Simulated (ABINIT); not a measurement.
Entries from a set of simulations; values are calculated unless marked as measured. Some values are withheld and marked by numbers in brackets.

```xyz
4
Lattice="3.821 0.000 0.000 0.000 3.821 0.000 0.000 0.000 3.821" Properties=species:S:1:pos:R:3 pbc="T T T" subject="ScH3 (Pm-3m): Raman and infrared activity" method="DFT LDA, scalar-relativistic, plane waves, PseudoDojo norm-conserving pseudopotentials" program="ABINIT 10.8.3" settings_of_one_run="cutoff 35 Ha, 6×6×6 k-mesh, nonlocal form Legendre, fixed occupations, q point (0, 0, 0), field response on, Raman on, tolvrs 1.00e-10" notes="The structure was built from a prototype and need not be the compound’s stable phase. The program’s warnings: input ival=0 not equal disk file ival=7
. These are harmonic frequencies at zero temperature: anharmonic shifts and linewidths and thermal expansion are left out." space_group_after_relaxation="Pm-3m" volume_per_atom="14.0 Å³" highest_optical_zone_centre_mode_no_lo_to_term="1620 cm⁻¹" lowest_optical_zone_centre_mode="-340.1 cm⁻¹" highest_mode_moved_by_the_lo_to_term="[1]" mean_high_frequency_dielectric_constant="4.22" largest_born_charge_in_size_third_of_the_trace="2.90 e" imaginary_optical_modes_at_the_zone_centre_no_q_mesh_in_this_session="yes"
Sc    0.000    0.000    0.000
H     1.911    0.000    0.000
H     0.000    1.911    0.000
H     0.000    0.000    1.911
```

Fill in the bracketed values.

[1] highest mode moved by the LO-TO term (ScH3): 1806 cm⁻¹. Along the directions run, the highest mode that the macroscopic field moves lies at 1806 cm⁻¹.

Measured cost of this study's runs, whether or not they are used above (ABINIT, LDA, ScH3, 4 atoms), on shared hosts:

| run | k-mesh | cutoff | hardware | runs | wall time |
| --- | --- | --- | --- | --- | --- |
| single point | 4×4×4 | 35 Ha | 4 MPI ranks of Arm Neoverse V2 | 1 | 6.3 s |
| relax cell and atoms | 4×4×4 | 35 Ha | 4 MPI ranks of Arm Neoverse V2 | 2 | 6.1 to 39 s each |
| relax cell and atoms | 6×6×6 | 43 Ha | 4 MPI ranks of Arm Neoverse V2 | 1 | 24 s |
| single point | 6×6×6 | 35 Ha | 4 MPI ranks of Arm Neoverse V2 | 1 | 5.2 s |
| non-self-consistent bands | 6×6×6 | 35 Ha | 4 MPI ranks of Arm Neoverse V2 | 1 | 6 s |
| zone-centre linear response | 6×6×6 | 35 Ha | 4 MPI ranks of Arm Neoverse V2 | 1 | 5.1 min |
| zone-centre analysis | 6×6×6 | 35 Ha | 1 thread of Arm Neoverse V2 | 1 | 1.1 s |

Each time is that of one step. Some steps read the files of earlier runs, which need not all be listed here.

[Host names and launcher messages were left out of these logs when they were recorded.]

[Logs are printed without paths, hosts, clocks, repeated set-up lines and the standing remarks that a program may print on its own settings, such as how far it seeks lower states.]

[Hosts, paths, dates, database ids (printed as entryN), source tags and the programs' standing remarks are cut or masked in the printed files.]
